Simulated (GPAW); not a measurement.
# Screening of a field by honeycomb GeSe monolayer, part 2 of 3

Aim: the dipole that a field along the normal induces in honeycomb GeSe monolayer.

GPAW 26.7.0; GPAW, PAW setups; layer in a repeated cell with vacuum, relaxation of atoms and in-plane cell (the session's first sound run).

So far, upper work function (eV): step 3 (the slab's potential) 4.52.

## 4. In a field

A uniform field along the normal polarises the slab; the atoms stay fixed, so this is the electronic response alone.

run.py

```python
import json
import numpy as np
from ase import Atoms
from gpaw import GPAW, PW
from gpaw.external import ConstantElectricField

slab = Atoms(
    ['Se', 'Ge'],
    positions=[
        [1.83375, 1.05872, 9.00000],
        [0.00000, 2.11743, 10.44662]],
    cell=[[3.6675, 0.0, 0.0], [-1.83375, 3.17614, 0.0], [0.0, 0.0, 19.4466]],
    pbc=[True, True, False])

slab.calc = GPAW(mode=PW(400), xc='PBE', kpts={'size': (9, 9, 1), 'gamma': True},
                 occupations={'name': 'fermi-dirac', 'width': 0.05}, nbands='200%',
                 convergence={'density': 1e-05}, maxiter=200,
                 poissonsolver={'dipolelayer': 'xy'},
                 external=ConstantElectricField(-0.2, [0, 0, 1]),
                 symmetry={'tolerance': 1e-3}, txt='slab.txt')
result = {}
energy = slab.get_potential_energy()
fermi = slab.calc.get_fermi_level()
v = slab.calc.get_electrostatic_potential().mean((0, 1)) - fermi
n = slab.calc.get_pseudo_density().mean((0, 1))
L = slab.cell[2, 2]
z = np.arange(len(v)) * L / len(v)
low, high = slab.positions[:, 2].min(), slab.positions[:, 2].max()
below, above = np.interp([low - 6.8, high + 6.8], z, v)
slopes = [np.interp(x, z, np.gradient(v, z)) for x in (low - 6.8, high + 6.8)]
eps = np.array([[slab.calc.get_eigenvalues(k, s) for k in range(len(slab.calc.get_ibz_k_points()))]
                for s in range(slab.calc.get_number_of_spins())]) - fermi
top, bottom = eps[eps < 0].max(), eps[eps > 0].min()
dipole = slab.get_dipole_moment()[2]
print(f'energy {energy:.4f} eV, Fermi level {fermi:.4f} eV, dipole {dipole:.5f} e A')
print(f'potential 6.8 A off the faces, from the Fermi level: lower {below:.4f} eV, upper {above:.4f} eV')
print(f'slope of the potential there: lower {slopes[0]:.5f}, upper {slopes[1]:.5f} eV/A')
print(f'nearest levels on the mesh: {top:.4f} and {bottom:.4f} eV')
print('magnetic moment', round(slab.get_magnetic_moment(), 3))
result.update(energy=energy, fermi=fermi, dipole=dipole, below=below, above=above, slopes=slopes, edges=[top, bottom],
              z=z.tolist(), v=v.tolist(), n=n.tolist(), positions=slab.positions.tolist(),
              forces=slab.get_forces(apply_constraint=False).tolist(), moments=slab.get_magnetic_moments().tolist())
json.dump(result, open('result.json', 'w'))
```

On the command line:

```sh
$ OMP_NUM_THREADS=1 OPENBLAS_NUM_THREADS=1 python run.py
```

Run time: 27 s. Hardware: 1 thread of Arm Neoverse V2, shared host; peak memory 0.22 GiB.

This step gave:

| Property | Result |
| --- | --- |
| dipole along the normal | -0.02085 e·Å |
| levels nearest the Fermi level on the mesh | -1.211, 1.087 eV from the Fermi level |
| potential below the slab, the applied field's own ramp left out | 4.502 eV from the Fermi level |
| potential above the slab, the applied field's own ramp left out | 4.826 eV from the Fermi level |

Electrostatic potential energy of an electron (without an applied field's), less the Fermi level, planar mean against z:

```
z (Å)  electrostatic potential energy of an electron (without an applied field's), less the Fermi level, planar mean (eV)
  0.0                                                                                                                4.66
  0.5                                                                                                                4.50
  1.0                                                                                                                4.50
  1.5                                                                                                                4.50
  2.0                                                                                                                4.50
  2.5                                                                                                                4.50
  3.0                                                                                                                4.50
  3.5                                                                                                                4.50
  4.0                                                                                                                4.50
  4.5                                                                                                                4.50
  5.0                                                                                                                4.50
  5.5                                                                                                                4.50
  6.0                                                                                                                4.50
  6.5                                                                                                                4.48
  7.0                                                                                                                4.39
  7.5                                                                                                                4.00
  8.0                                                                                                                2.26
  8.5                                                                                                               -4.82
  9.0                                                                                                               -16.4
  9.5                                                                                                               -7.43
 10.0                                                                                                               -7.52
 10.5                                                                                                               -12.9
 11.0                                                                                                               -3.30
 11.5                                                                                                                2.39
 12.0                                                                                                                4.14
 12.5                                                                                                                4.63
 13.0                                                                                                                4.77
 13.5                                                                                                                4.81
 14.0                                                                                                                4.82
 14.5                                                                                                                4.82
 15.0                                                                                                                4.83
 15.5                                                                                                                4.83
 16.0                                                                                                                4.83
 16.5                                                                                                                4.83
 17.0                                                                                                                4.83
 17.5                                                                                                                4.83
 18.0                                                                                                                4.83
 18.5                                                                                                                4.83
 19.0                                                                                                                4.83
```

The dipole is now -0.0208 e Å, against 0.031 in the run without a field.

## 5. In a field

Edit run.py of step 4 so:

```diff
@@ -18,3 +18,3 @@
                  poissonsolver={'dipolelayer': 'xy'},
-                 external=ConstantElectricField(-0.2, [0, 0, 1]),
+                 external=ConstantElectricField(-0.1, [0, 0, 1]),
                  symmetry={'tolerance': 1e-3}, txt='slab.txt')
```

It took 34 s on 1 thread; peak memory 0.22 GiB.

Numbers from this step:

```yaml
dipole_along_the_normal: 0.004912 e·Å
levels_nearest_the_fermi_level_on_the_mesh: -1.168, 1.131 eV from the Fermi level
potential_below_the_slab_the_applied_field_s_own_ramp_left_out: 4.728 eV from the Fermi level
potential_above_the_slab_the_applied_field_s_own_ramp_left_out: 4.652 eV from the Fermi level
```

The electrostatic potential energy of an electron (without an applied field's), less the Fermi level, planar mean by z:

```
z (Å)  electrostatic potential energy of an electron (without an applied field's), less the Fermi level, planar mean (eV)
  0.0                                                                                                                4.69
  0.5                                                                                                                4.73
  1.0                                                                                                                4.73
  1.5                                                                                                                4.73
  2.0                                                                                                                4.73
  2.5                                                                                                                4.73
  3.0                                                                                                                4.73
  3.5                                                                                                                4.73
  4.0                                                                                                                4.73
  4.5                                                                                                                4.73
  5.0                                                                                                                4.73
  5.5                                                                                                                4.73
  6.0                                                                                                                4.72
  6.5                                                                                                                4.70
  7.0                                                                                                                4.61
  7.5                                                                                                                4.21
  8.0                                                                                                                2.45
  8.5                                                                                                               -4.66
  9.0                                                                                                               -16.3
  9.5                                                                                                               -7.37
 10.0                                                                                                               -7.51
 10.5                                                                                                               -12.9
 11.0                                                                                                               -3.39
 11.5                                                                                                                2.26
 12.0                                                                                                                3.99
 12.5                                                                                                                4.47
 13.0                                                                                                                4.60
 13.5                                                                                                                4.64
 14.0                                                                                                                4.65
 14.5                                                                                                                4.65
 15.0                                                                                                                4.65
 15.5                                                                                                                4.65
 16.0                                                                                                                4.65
 16.5                                                                                                                4.65
 17.0                                                                                                                4.65
 17.5                                                                                                                4.65
 18.0                                                                                                                4.65
 18.5                                                                                                                4.65
 19.0                                                                                                                4.65
```

The dipole is now 0.00491 e Å, against 0.031 in the run without a field.

## 6. In a field

Edit run.py of step 5 so:

```diff
@@ -18,3 +18,3 @@
                  poissonsolver={'dipolelayer': 'xy'},
-                 external=ConstantElectricField(-0.1, [0, 0, 1]),
+                 external=ConstantElectricField(-0.05, [0, 0, 1]),
                  symmetry={'tolerance': 1e-3}, txt='slab.txt')
```

The job ended after 32 s (1 thread; peak memory 0.22 GiB).

Electrostatic potential energy of an electron (without an applied field's), less the Fermi level, planar mean against z:

z (Å), electrostatic potential energy of an electron (without an applied field's), less the Fermi level, planar mean (eV) and a bar from the least value:
```
      0.0        4.7 ##############################
      0.5        4.8 ##############################
      1.0        4.8 ##############################
      1.5        4.8 ##############################
      2.0        4.8 ##############################
      2.5        4.8 ##############################
      3.0        4.8 ##############################
      3.5        4.8 ##############################
      4.0        4.8 ##############################
      4.5        4.8 ##############################
      5.0        4.8 ##############################
      5.5        4.8 ##############################
      6.0        4.8 ##############################
      6.5        4.8 ##############################
      7.0        4.7 ##############################
      7.5        4.3 #############################
      8.0        2.5 ###########################
      8.5       -4.6 #################
      9.0      -16.3 
      9.5       -7.4 #############
     10.0       -7.5 ############
     10.5      -13.0 #####
     11.0       -3.5 ##################
     11.5        2.2 ##########################
     12.0        3.9 #############################
     12.5        4.4 #############################
     13.0        4.5 ##############################
     13.5        4.5 ##############################
     14.0        4.5 ##############################
     14.5        4.5 ##############################
     15.0        4.5 ##############################
     15.5        4.5 ##############################
     16.0        4.5 ##############################
     16.5        4.5 ##############################
     17.0        4.5 ##############################
     17.5        4.5 ##############################
     18.0        4.5 ##############################
     18.5        4.5 ##############################
     19.0        4.5 ##############################
```

## 7. In a field

Edit run.py of step 6 so:

```diff
@@ -18,3 +18,3 @@
                  poissonsolver={'dipolelayer': 'xy'},
-                 external=ConstantElectricField(-0.05, [0, 0, 1]),
+                 external=ConstantElectricField(0.05, [0, 0, 1]),
                  symmetry={'tolerance': 1e-3}, txt='slab.txt')
```

It took 29 s on 1 thread; peak memory 0.22 GiB.

## 8. Field on

Edit run.py of step 7 so:

```diff
@@ -18,3 +18,3 @@
                  poissonsolver={'dipolelayer': 'xy'},
-                 external=ConstantElectricField(0.05, [0, 0, 1]),
+                 external=ConstantElectricField(0.1, [0, 0, 1]),
                  symmetry={'tolerance': 1e-3}, txt='slab.txt')
```

Run time: 29 s. Hardware: 1 thread; peak memory 0.22 GiB.

The dipole is now 0.0562 e Å, against 0.031 in the run without a field.

[end of part 2 of 3]

[Logs are printed without paths, hosts, clocks, repeated set-up lines and the standing remarks that a program may print on its own settings, such as how far it seeks lower states.]

[Hosts, paths, dates, database ids (printed as entryN), source tags and the programs' standing remarks are cut or masked in the printed files.]
